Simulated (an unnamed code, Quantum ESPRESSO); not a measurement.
# Tuning the work function of Rh(111), part 6 of 7

Aim: how a monolayer of each of several elements shifts the work function of Rh(111).

Quantum ESPRESSO 7.5; plane-wave DFT, LDA, GBRV ultrasoft pseudopotentials; geometry by the unnamed code with PAW datasets.

So far. Step 10 (Geometry from the unnamed code, Au overlayer): The relaxation lowers the energy by 14 meV an atom. Held were the atoms numbered 1, 2 and 3; the forces quoted are those on the free ones. Step 11 (SCF with pw.x, Au overlayer): More iterations help only where the error still falls; otherwise the mixing, the start or the set-up has to change.

**12. Geometry from the unnamed code, Pd overlayer**

Level of this step: plane-wave DFT, PBE, unnamed-code PAW (unnamed code).

System of this step: Rh(111), 5 layers, one monolayer of Pd on fcc sites. The cell holds 6 atoms: 5 Rh and 1 Pd. Its edges and angles: a = 2.687 Å, b = 2.687 Å, c = 27.776 Å, α = 90.0°, β = 90.0°, γ = 60.0°. It derives from Rh. Vacuum lies along c.

input.yaml reads:

```yaml
crystal:
  lattice:
    - [2.6870057685, 0.0, 0.0]
    - [1.3435028843, 2.3270152556, 0.0]
    - [0.0, 0.0, 27.7757240917]
  atoms:
    - { symbol: Rh, position: [0.6666666667, 0.6666666667, 0.2988220927] }
    - { symbol: Rh, position: [0.0, 0.0, 0.3778094493] }
    - { symbol: Rh, position: [0.3333333333, 0.3333333333, 0.4567968059] }
    - { symbol: Rh, position: [0.6666666667, 0.6666666667, 0.5357841624] }
    - { symbol: Rh, position: [0.0, 0.0, 0.614771519] }
    - { symbol: Pd, position: [0.3333333333, 0.3333333333, 0.6991240986] }
kpoints:
  mp_grid: { grid: [12, 12, 1] }
hamiltonian:
  xc: pbe
scf:
  occupations: { method: fermi_dirac, width: 0.1 }
  convergence: { dr2_threshold: 1.0e-08 }
efield:
  axis: 3
  dipole_correction: true
  ramp_position: 0.97
  ramp_width: 0.04
relax:
  f_tol: 0.01
  constraints: [{ sites: [0, 1, 2] }]
output:
  write_potential: true
  write_density: true
  volumetric_format: npy
```

On the command line:

```sh
> dft run input.yaml --threads 4 --pin off --max-ram 8192MiB --backend cpu --events-out ev --progress --plain --runs-dir out
```

Numbers of over 12 decimals in the logs are rounded to 6 here.

The program printed:

```text
[...]
Crystal: 6 atoms, lattice volume = 173.673 Å³
Basis set: ecut = 420 eV, 3459 PW (Γ), exchange–correlation on 36×36×384 points (8 copies of the dense FFT grid, shifted against one another)
Bands: 62, of which v1, the nominal top of the filled ones, is band 52 counted from 1 (51 counted from 0)
Symmetry: 6 space group operations
[...]
F+E_penalty+E_count = -38986.05830495 eV   max|allowed force component| = 1.386e-3 eV/Å
  atoms:
    - { symbol: Rh, position: [0.666667, 0.666667, 0.298822] }
    - { symbol: Rh, position: [0.0, 0.0, 0.3778094493] }
    - { symbol: Rh, position: [0.333333, 0.333333, 0.4567968059] }
    - { symbol: Rh, position: [0.666667, 0.666667, 0.537186] }
    - { symbol: Rh, position: [0, 0, 0.615629] }
    - { symbol: Pd, position: [0.333333, 0.333333, 0.698581] }
[key lines of the parts left out:]
SCF converged after 7 iterations
Free energy (F): -38986.058305 eV
Fermi energy:    7.925371 eV
Dipole field:    D = 0.003197 V/Å  (p = 0.003069 e·Å, saw-weighted, corrected)
Work function:   Φ+ = 5.0478 eV   Φ− = 5.1366 eV
```

Elapsed: 14 s, on 4 threads of Intel Xeon 6975P-C (Granite Rapids), shared host; peak memory 0.75 GiB.

The steps of the relaxation:

```
step  energy less that of the first step (eV)  largest force component (eV/Å)
   1                                   0.0000                          0.3648
   2                                  -0.0052                          0.2153
   3                                  -0.0099                          0.0238
   4                                  -0.0099                          0.0014
```

The atoms that moved most (Å):

```
atom     dx     dy      dz  length
 Rh4  0.000  0.000   0.039   0.039
 Rh5  0.000  0.000   0.024   0.024
 Pd6  0.000  0.000  -0.015   0.015
```

The relaxed structure:

```xyz
6
Lattice="2.6870 0.0000 0.0000 1.3435 2.3270 0.0000 0.0000 0.0000 27.7757" Properties=species:S:1:pos:R:3
Rh    2.6870    1.5513    8.3000
Rh    0.0000    0.0000   10.4939
Rh    1.3435    0.7757   12.6879
Rh    2.6870    1.5513   14.9207
Rh    0.0000    0.0000   17.0995
Pd    1.3435    0.7757   19.4036
```

The relaxation lowers the energy by 2 meV an atom. Held were the atoms numbered 1, 2 and 3; the forces quoted are those on the free ones.

Numbers from this step:

- free energy: -38986.0583 eV
- energy at zero smearing: -38985.9136 eV
- smearing term TS: 0.2895 eV
- Fermi energy: 7.925 eV
- work function of the upper face: 5.048 eV
- work function of the lower face: 5.137 eV
- dipole along the normal: 0.003069 e·Å

**13. SCF with pw.x, Pd overlayer**

Level of this step: plane-wave DFT, LDA, GBRV ultrasoft pseudopotentials (Quantum ESPRESSO 7.5).

Pd.esm.in reads:

```
&control
  prefix = 'Pd.esm'
  outdir = './out'
  pseudo_dir = './pseudo'
  calculation = 'scf'
  tprnfor = .true.
/
&system
  ibrav = 0
  nat = 6
  ntyp = 2
  ecutwfc = 40
  ecutrho = 200
  occupations = 'smearing'
  smearing = 'mv'
  degauss = 0.02
  assume_isolated = 'esm'
  esm_bc = 'bc1'
/
&electrons
  conv_thr = 1e-07
  mixing_beta = 0.4
  electron_maxstep = 120
  mixing_mode = 'local-TF'
/
ATOMIC_SPECIES
  Rh  102.9055  rh_lda_v1.4.uspp.F.UPF
  Pd  106.4200  pd_lda_v1.4.uspp.F.UPF
CELL_PARAMETERS angstrom
  2.68700576847903 -0.00000000002887 0.00000000000000
  1.34350288426451 2.32701525560373 0.00000000000000
  0.00000000000000 0.00000000000000 27.77572409170000
ATOMIC_POSITIONS crystal
  Rh  0.666666666667 0.666666666667 -0.199879616980
  Rh  0.000000000000 0.000000000000 -0.120892260380
  Rh  0.333333333333 0.333333333333 -0.041904903780
  Rh  0.666666666667 0.666666666667 0.038484310512
  Rh  -0.000000000000 0.000000000000 0.116926834709
  Pd  0.333333333333 0.333333333333 0.199879616980
K_POINTS automatic
  12 12 1 0 0 0
```

On the command line:

```sh
> OMP_NUM_THREADS=1 mpirun -n 4 pw.x -nk 4 -in Pd.esm.in > Pd.esm.out
```

The program printed:

```text
[banner, memory and clock lines left out]
Program PWSCF v.7.5 starts

          URL

     Message from routine setup:
     using ibrav=0 with symmetry is DISCOURAGED, use correct ibrav instead

     G-vector sticks info

     bravais-lattice index     =            0
     lattice parameter (alat)  =       5.0777  a.u.
     unit-cell volume          =    1172.0060 (a.u.)^3
     number of atoms/cell      =            6
     number of atomic types    =            2
     number of electrons       =        91.00
     number of Kohn-Sham states=           55
     kinetic-energy cutoff     =      40.0000  Ry
     charge density cutoff     =     200.0000  Ry
     scf convergence threshold =      1.0E-07
     mixing beta               =       0.4000
     number of iterations used =            8  local-TF  mixing
     Exchange-correlation=  SLA  PZ   NOGX NOGC
                           (   1   1   0   0   0   0   0)

     Effective Screening Medium Method
     Boundary Conditions: Vacuum-Slab-Vacuum
     total charge in unit cell        =   0.0000
     grid points for fit at edges     =        4

     celldm(1)=   5.077705  celldm(2)=   0.000000  celldm(3)=   0.000000
     celldm(4)=   0.000000  celldm(5)=   0.000000  celldm(6)=   0.000000

     crystal axes: (cart. coord. in units of alat)
               a(1) = (   1.000000  -0.000000   0.000000 )
               a(2) = (   0.500000   0.866025   0.000000 )
               a(3) = (   0.000000   0.000000  10.337054 )

     reciprocal axes: (cart. coord. in units 2 pi/alat)
               b(1) = (  1.000000 -0.577350  0.000000 )
               b(2) = (  0.000000  1.154701 -0.000000 )
               b(3) = ( -0.000000  0.000000  0.096739 )

     PseudoPot. # 1 for Rh read from file:
     ./pseudo/rh_lda_v1.4.uspp.F.UPF
     Pseudo is Ultrasoft + core correction, Zval = 15.0
     Generated by new atomic code, or converted to UPF format
     Using radial grid of  969 points,  7 beta functions with:
                l(1) =   0
                l(2) =   0
                l(3) =   1
                l(4) =   1
                l(5) =   2
                l(6) =   2
                l(7) =   2
     Q(r) pseudized with  8 coefficients,  rinner =    1.200   1.200   1.200
                                                       1.200   1.200

     PseudoPot. # 2 for Pd read from file:
     ./pseudo/pd_lda_v1.4.uspp.F.UPF
     Pseudo is Ultrasoft + core correction, Zval = 16.0
     Generated by new atomic code, or converted to UPF format
     Using radial grid of  887 points,  6 beta functions with:
                l(1) =   0
                l(2) =   0
                l(3) =   1
                l(4) =   1
                l(5) =   2
                l(6) =   2
     Q(r) pseudized with  8 coefficients,  rinner =    1.130   1.130   1.130
                                                       1.130   1.130

     atomic species   valence    mass     pseudopotential
     Rh               15.00   102.90550     Rh( 1.00)
     Pd               16.00   106.42000     Pd( 1.00)

      6 Sym. Ops. (no inversion) found

   Cartesian axes

     site n.     atom                  positions (alat units)
         1        Rh     tau(   1) = (   1.0000000   0.5773503  -2.0661664  )
         2        Rh     tau(   2) = (   0.0000000   0.0000000  -1.2496698  )
         3        Rh     tau(   3) = (   0.5000000   0.2886751  -0.4331733  )
         4        Rh     tau(   4) = (   1.0000000   0.5773503   0.3978144  )
         5        Rh     tau(   5) = (   0.0000000   0.0000000   1.2086790  )
         6        Pd     tau(   6) = (   0.5000000   0.2886751   2.0661664  )

     number of k points=    19  Marzari-Vanderbilt smearing, width (Ry)=  0.0200
                       cart. coord. in units 2pi/alat
        k(    1) = (   0.0000000   0.0000000   0.0000000), wk =   0.0138889
        k(    2) = (   0.0000000   0.0962250   0.0000000), wk =   0.0833333
        k(    3) = (   0.0000000   0.1924501   0.0000000), wk =   0.0833333
        k(    4) = (   0.0000000   0.2886751   0.0000000), wk =   0.0833333
        k(    5) = (   0.0000000   0.3849002   0.0000000), wk =   0.0833333
        k(    6) = (   0.0000000   0.4811252   0.0000000), wk =   0.0833333
        k(    7) = (  -0.0000000  -0.5773503   0.0000000), wk =   0.0416667
        k(    8) = (   0.0833333   0.1443376   0.0000000), wk =   0.0833333
        k(    9) = (   0.0833333   0.2405626   0.0000000), wk =   0.1666667
        k(   10) = (   0.0833333   0.3367877   0.0000000), wk =   0.1666667
        k(   11) = (   0.0833333   0.4330127   0.0000000), wk =   0.1666667
        k(   12) = (   0.0833333  -0.6254628   0.0000000), wk =   0.1666667
        k(   13) = (   0.1666667   0.2886751   0.0000000), wk =   0.0833333
        k(   14) = (   0.1666667   0.3849002   0.0000000), wk =   0.1666667
        k(   15) = (   0.1666667  -0.6735753   0.0000000), wk =   0.1666667
        k(   16) = (   0.1666667  -0.5773503   0.0000000), wk =   0.0833333
        k(   17) = (   0.2500000  -0.7216878   0.0000000), wk =   0.0833333
        k(   18) = (   0.2500000  -0.6254628   0.0000000), wk =   0.1666667
        k(   19) = (   0.3333333  -0.5773503   0.0000000), wk =   0.0277778

     Dense  grid:    56109 G-vectors     FFT dimensions: (  24,  24, 240)

     Smooth grid:    39961 G-vectors     FFT dimensions: (  24,  24, 216)

     Initial potential from superposition of free atoms

     starting charge      87.9996, renormalised to      91.0000

     negative rho (up, down):  3.494E-01 0.000E+00
     Starting wfcs are   72 randomized atomic wfcs

     Self-consistent Calculation

     iteration #  1     ecut=    40.00 Ry     beta= 0.40
     Davidson diagonalization with overlap
     ethr =  1.00E-02,  avg # of iterations =  2.0

     negative rho (up, down):  3.349E-01 0.000E+00

     total energy              =   -1052.27621790 Ry
     estimated scf accuracy    <     308.97613767 Ry

     iteration #  2     ecut=    40.00 Ry     beta= 0.40
     Davidson diagonalization with overlap
     ethr =  1.00E-02,  avg # of iterations =  1.1

     negative rho (up, down):  3.517E-01 0.000E+00

     total energy              =   -1055.25495725 Ry
     estimated scf accuracy    <       5.18966956 Ry

     iteration #  3     ecut=    40.00 Ry     beta= 0.40
     Davidson diagonalization with overlap
     ethr =  5.70E-03,  avg # of iterations =  1.1

     negative rho (up, down):  3.656E-01 0.000E+00

     total energy              =   -1055.15321239 Ry
     estimated scf accuracy    <       1.49929920 Ry

[...]
-51.9903 -51.9614 -51.9507 -51.9269 -51.8704 -51.8435 -51.7780 -51.6975
   -51.5412 -51.5295 -11.8387 -11.2983 -10.6753 -10.5338 -10.2457 -10.0103
    -9.8029  -9.5328  -9.4464  -9.2894  -9.1072  -8.7522  -8.6355  -8.5007
    -8.3535  -8.2216  -8.0455  -7.9598  -7.6807  -7.4671  -7.3954  -7.2510
    -7.1720  -7.0441  -6.9475  -6.8452  -6.5709  -6.3865  -6.1797  -6.0473
    -5.7342  -5.5155  -5.1868  -4.6865  -3.3962  -1.9224  -0.7181

          k = 0.0833 0.3368 0.0000 (  4996 PWs)   bands (ev):

   -55.3934 -55.2073 -55.0762 -52.3723 -52.3311 -52.2759 -52.2609 -52.1228
   -52.0620 -52.0164 -51.9974 -51.9649 -51.9064 -51.8579 -51.8189 -51.8143
   -51.5804 -51.5212 -11.2206 -10.9166 -10.7819 -10.6016 -10.4241 -10.1915
    -9.9753  -9.7882  -9.5393  -9.1550  -9.0534  -8.7668  -8.5845  -8.2945
    -8.2319  -8.0346  -7.9348  -7.7437  -7.6067  -7.3957  -7.0757  -6.9324
    -6.7382  -6.5636  -6.2784  -6.2148  -5.9886  -5.7109  -5.6359  -5.4437
    -5.3429  -5.2234  -5.0950  -3.9912  -2.3886  -0.6802   0.7765

          k = 0.0833 0.4330 0.0000 (  5031 PWs)   bands (ev):

   -55.4771 -55.2327 -55.0639 -52.4424 -52.4007 -52.3799 -52.2862 -52.1845
   -52.0984 -52.0599 -52.0419 -51.9885 -51.9381 -51.9060 -51.8687 -51.8468
   -51.6142 -51.5142 -11.2392 -11.2037 -10.9684 -10.8633 -10.6954 -10.4552
   -10.3019 -10.1274  -9.7127  -9.2692  -8.8034  -8.5729  -8.4592  -8.2482
    -8.1034  -7.7581  -7.6283  -7.2100  -6.9906  -6.8239  -6.5719  -6.4554
    -6.0848  -5.9411  -5.8135  -5.7198  -5.3756  -5.2561  -5.1325  -4.8788
    -4.4875  -4.1432  -3.9540  -2.9594  -1.3147   0.4824   2.1769

          k = 0.0833-0.6255 0.0000 (  5030 PWs)   bands (ev):

   -55.5251 -55.2473 -55.0567 -52.5060 -52.4560 -52.4363 -52.3180 -52.1825
   -52.1067 -52.0851 -52.0668 -52.0090 -51.9614 -51.9402 -51.8745 -51.8656
   -51.6336 -51.5103 -11.4896 -11.3100 -11.1627 -11.0570 -10.8264 -10.6535
   -10.4672 -10.3145  -9.8307  -9.3127  -9.0016  -8.6661  -8.4387  -8.1808
    -7.8285  -7.7321  -7.2009  -7.0304  -6.7948  -6.2729  -6.1124  -5.8513
    -5.7139  -5.4704  -5.2990  -5.1908  -5.1277  -5.0255  -4.8991  -4.6671
    -3.3097  -2.5866  -2.0858  -1.7854  -0.8441   0.1010   2.5235

          k = 0.1667 0.2887 0.0000 (  5007 PWs)   bands (ev):

   -55.3698 -55.2142 -55.0781 -52.3664 -52.3120 -52.2584 -52.2312 -52.1079
   -52.0660 -52.0119 -51.9851 -51.9590 -51.9217 -51.8572 -51.8233 -51.7893
   -51.5902 -51.5219 -11.0857 -10.8121 -10.4430 -10.1265 -10.0834 -10.0165
    -9.8829  -9.7674  -9.5513  -9.3997  -9.0574  -9.0009  -8.8763  -8.6811
    -8.4944  -8.4551  -8.3377  -7.8343  -7.7027  -7.5655  -7.2905  -7.1404
    -6.8129  -6.5092  -6.3863  -6.3289  -5.9972  -5.6583  -5.6369  -5.3872
    -5.3379  -5.2584  -5.1283  -3.9623  -2.4448  -0.8018   0.6147

          k = 0.1667 0.3849 0.0000 (  5037 PWs)   bands (ev):

   -55.4394 -55.2542 -55.0658 -52.3917 -52.3557 -52.3336 -52.2826 -52.1686
   -52.1144 -52.0733 -52.0367 -51.9885 -51.9606 -51.8853 -51.8701 -51.8555
   -51.6436 -51.5145 -10.8139 -10.7824 -10.5324 -10.3787 -10.2790 -10.1774
    -9.9262  -9.6431  -9.5211  -9.3543  -9.0784  -8.9599  -8.7086  -8.6183
    -8.2937  -8.0968  -7.9899  -7.9208  -7.7583  -7.4151  -7.0796  -6.9011
    -6.7231  -6.5429  -6.1243  -6.0364  -5.4708  -5.1714  -5.1135  -4.8931
    -4.1654  -4.0306  -3.7794  -2.7642  -1.2171   0.4885   2.0422

          k = 0.1667-0.6736 0.0000 (  5031 PWs)   bands (ev):

   -55.4886 -55.2848 -55.0567 -52.4538 -52.4051 -52.3934 -52.2871 -52.1902
   -52.1383 -52.1223 -52.0762 -52.0122 -51.9884 -51.9212 -51.9126 -51.8694
   -51.6835 -51.5092 -11.0934 -10.8841 -10.7315 -10.5824 -10.4029 -10.2920
   -10.0577  -9.7782  -9.6573  -9.4402  -9.1324  -8.7687  -8.5436  -8.3327
    -8.1630  -7.9739  -7.6783  -7.5512  -7.2287  -7.0723  -6.9355  -6.5841
    -6.2523  -6.1214  -5.9292  -5.8598  -5.3595  -5.0397  -4.9302  -4.6754
    -2.6657  -2.3836  -1.9965  -1.1589   0.1239   1.5293   2.8794

          k = 0.1667-0.5774 0.0000 (  5027 PWs)   bands (ev):

   -55.5064 -55.2962 -55.0534 -52.4788 -52.4300 -52.4091 -52.2985 -52.1794
   -52.1577 -52.1390 -52.0897 -52.0161 -52.0020 -51.9378 -51.9236 -51.8737
   -51.6983 -51.5073 -11.2142 -10.9224 -10.7941 -10.6977 -10.4552 -10.3562
   -10.0973  -9.8553  -9.6830  -9.4943  -9.2750  -8.6080  -8.5234  -8.3856
    -8.1234  -7.7880  -7.6793  -7.3417  -7.1116  -6.8943  -6.6036  -6.4849
    -5.9781  -5.8411  -5.6961  -5.4436  -5.3160  -5.2170  -5.0063  -4.8147
    -1.5594  -1.0186  -0.4965  -0.1721   0.0985   0.3025   2.6552

          k = 0.2500-0.7217 0.0000 (  5053 PWs)   bands (ev):

   -55.4640 -55.3100 -55.0567 -52.4156 -52.3763 -52.3626 -52.2783 -52.2131
   -52.1612 -52.1322 -52.0601 -52.0446 -51.9933 -51.9399 -51.8977 -51.8686
   -51.7166 -51.5087 -10.7248 -10.6951 -10.4811 -10.2462 -10.0556  -9.9635
    -9.8146  -9.5496  -9.4839  -9.3219  -9.2005  -9.0423  -8.8401  -8.5695
    -8.3084  -8.0652  -7.9672  -7.8813  -7.7916  -7.3159  -7.1855  -6.8189
    -6.6901  -6.5560  -6.2912  -5.9349  -5.3707  -5.0003  -4.8982  -4.6832
    -2.4665  -2.3295  -1.8665  -0.9155   0.4554   2.0055   3.4257

          k = 0.2500-0.6255 0.0000 (  5018 PWs)   bands (ev):

   -55.4680 -55.3523 -55.0514 -52.4231 -52.3827 -52.3603 -52.2827 -52.2407
   -52.2127 -52.1634 -52.0878 -52.0613 -52.0135 -51.9699 -51.9053 -51.8747
   -51.7696 -51.5054 -10.8205 -10.5180 -10.3944 -10.1835 -10.1201  -9.9594
    -9.7868  -9.6037  -9.5546  -9.3366  -9.2645  -8.9315  -8.7198  -8.4719
    -8.2602  -8.1428  -7.9389  -7.7432  -7.5061  -7.3692  -7.0735  -6.7815
    -6.5395  -6.3469  -6.0514  -5.7413  -5.3937  -5.2133  -5.0840  -4.9041
    -0.7028  -0.4065   0.1248   0.8685   1.5665   2.1388   2.8747

          k = 0.3333-0.5774 0.0000 (  5031 PWs)   bands (ev):

   -55.4195 -55.4180 -55.0495 -52.3669 -52.3517 -52.3449 -52.3022 -52.2759
   -52.2724 -52.1652 -52.1066 -52.0857 -52.0038 -52.0014 -51.8768 -51.8686
   -51.8343 -51.5040 -10.4288 -10.4065 -10.3774 -10.0701  -9.9603  -9.9035
    -9.6798  -9.6536  -9.4982  -9.3424  -9.1114  -8.6945  -8.6284  -8.6060
    -8.4494  -8.1920  -8.1637  -7.9295  -7.9113  -6.9707  -6.9409  -6.8590
    -6.8519  -6.5797  -6.0414  -5.6105  -5.4580  -5.2942  -5.2623  -5.1994
     1.2600   1.2635   1.2740   1.6245   1.7211   1.8871   2.2804

     the Fermi energy is    -5.5240 ev

!    total energy              =   -1055.37629048 Ry
     estimated scf accuracy    <       0.00000006 Ry
     smearing contrib. (-TS)   =       0.00105064 Ry
     internal energy E=F+TS    =   -1055.37734112 Ry

     The total energy is F=E-TS. E is the sum of the following terms:
     one-electron contribution =   38752.13723977 Ry
     hartree contribution      =  -19382.42092797 Ry
     xc contribution           =    -179.93886072 Ry
     ewald contribution        =  -20245.15479220 Ry

     convergence has been achieved in  38 iterations

     negative rho (up, down):  3.594E-01 0.000E+00

     Forces acting on atoms (cartesian axes, Ry/au):

     atom    1 type  1   force =     0.00000000    0.00000000    0.02779219
     atom    2 type  1   force =     0.00000000    0.00000000   -0.00600643
     atom    3 type  1   force =     0.00000000    0.00000000    0.00227135
     atom    4 type  1   force =     0.00000000    0.00000000    0.00270125
     atom    5 type  1   force =     0.00000000    0.00000000   -0.00483354
     atom    6 type  2   force =     0.00000000    0.00000000   -0.02207222

     Total force =     0.036490     Total SCF correction =     0.002378

     XML data file, charge density, pseudopotentials, collected wavefunctions

Note: The following floating-point exceptions are signalling: IEEE_DIVIDE_BY_ZERO IEEE_UNDERFLOW_FLAG IEEE_DENORMAL
Note: The following floating-point exceptions are signalling: IEEE_DIVIDE_BY_ZERO IEEE_UNDERFLOW_FLAG IEEE_DENORMAL
Note: The following floating-point exceptions are signalling: IEEE_DIVIDE_BY_ZERO IEEE_UNDERFLOW_FLAG IEEE_DENORMAL
Note: The following floating-point exceptions are signalling: IEEE_DIVIDE_BY_ZERO IEEE_UNDERFLOW_FLAG IEEE_DENORMAL
```

Read from the output:

```
free energy                                                    : -14359.1259 eV
Fermi energy                                                   : -5.524 eV
vacuum line at the lower end of the cell, over the Fermi level : 5.548 eV
vacuum line at the upper end of the cell, over the Fermi level : 5.500 eV
```

The potential energy, planar mean oscillates, so the rows of the table below give means over windows of 2.2 Å about each position, cut where the curve ends. Its maxima inside the range that stand out by 2 % of the span (Å: eV): -4.5: -0.342, -2.3: -0.555, 0.0: -0.194, 2.2: -0.594, 4.4: 0.917. Its minima: -5.6: -18.7, -3.4: -19.0, -1.2: -18.9, 1.0: -19.0, 3.2: -18.9, 5.6: -12.9.

Electrostatic potential energy of an electron; zero at the Fermi level. Potential energy, planar mean against z; means over each step:

```
 z (Å)  potential energy, planar mean (eV)
-12.79                                5.55
-10.59                                5.55
 -8.39                                5.45
 -6.19                               -6.74
 -3.99                               -9.63
 -1.79                               -9.71
  0.41                               -9.46
  2.61                               -9.78
  4.81                               -6.31
  7.01                                2.03
  9.21                                5.49
 11.41                                5.50
 13.61                                5.50
```

The covered face stands at 5.50 eV against 5.57 eV when clean.

Inside the slab this potential holds the local part of the pseudopotentials, which can be repulsive at the nuclei; only its value in the vacuum has a meaning of its own.

[end of part 6 of 7]

[Logs are printed without paths, hosts, clocks, repeated set-up lines and the standing remarks that a program may print on its own settings, such as how far it seeks lower states.]

[Hosts, paths, dates, database ids (printed as entryN), source tags and the programs' standing remarks are cut or masked in the printed files.]

[Maps of the electrostatic potential energy from the unnamed code leave out the sawtooth potential of an applied field or a dipole correction, so their vacuum need not be flat; planar profiles and work functions include it.]
